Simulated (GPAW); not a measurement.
Computed results, one entry a study. Some values are withheld and marked by numbers in brackets.

honeycomb SnTe monolayer in an electric field. The cell holds 2 atoms: 1 Te and 1 Sn. Cell: a = 4.175 Å, b = 4.175 Å, c = 15.686 Å, α = 90.0°, β = 90.0°, γ = 120.0°. Vacuum lies along c. The calculation used GPAW, PAW setups; slab in vacuum (and 2 further levels or steps) in GPAW 26.7.0, with mode pw, cutoff 400 eV, PBE, k mesh (9, 9), fermi-dirac smearing, smearing width 0.05 eV, nbands 200, dipole on, probe 4.8 Å, vac 7 Å in one of its runs. The work function, upper and lower face (Fermi level placed in the gap by the smearing) is 4.092 and 4.626 eV, the ionisation energy from the upper face (highest filled level on the mesh) is 5.03 eV and the electron affinity from the upper face (lowest empty Kohn-Sham level on the mesh) is 3.13 eV. The dipole along the normal is 0.0444 e Å and the induced dipole per field is [1]. The out-of-plane polarisability per area, α/(ε0 A) is 4.50 Å. It took 10 runs, 7.4 min in all on 1 thread of Arm Neoverse V2, shared host (the runs of this entry). The levels nearest the Fermi level on the mesh lie 1.90 eV apart, so the slab is gapped there: the smearing puts the Fermi level inside the gap, and from either face the ionisation energy is the work function plus 0.94 eV. Both are Kohn-Sham levels on the mesh, and semilocal gaps are too small, so the affinity tends to come out too large and the ionisation energy too small. The relaxation of atoms and cell ran in a fully periodic cell without the dipole layer, so the atoms of this polar layer felt a small spurious field. The layer's cell and atoms come from the relaxation; spin-orbit coupling and temperature are left out.

**Question.** What are the withheld values?

[1] induced dipole per field (honeycomb SnTe monolayer): 0.376 e Å per V/Å. The field induces 0.376 e Å per V/Å, a polarisable thickness α/(ε0 A) of 4.50 Å beside 1.69 Å between the outermost nuclei. A perfect conductor would give the distance between its two image planes; a dielectric of thickness t gives t(1 - 1/ε).

[Hosts, paths, dates, database ids (printed as entryN), source tags and the programs' standing remarks are cut or masked in the printed files.]
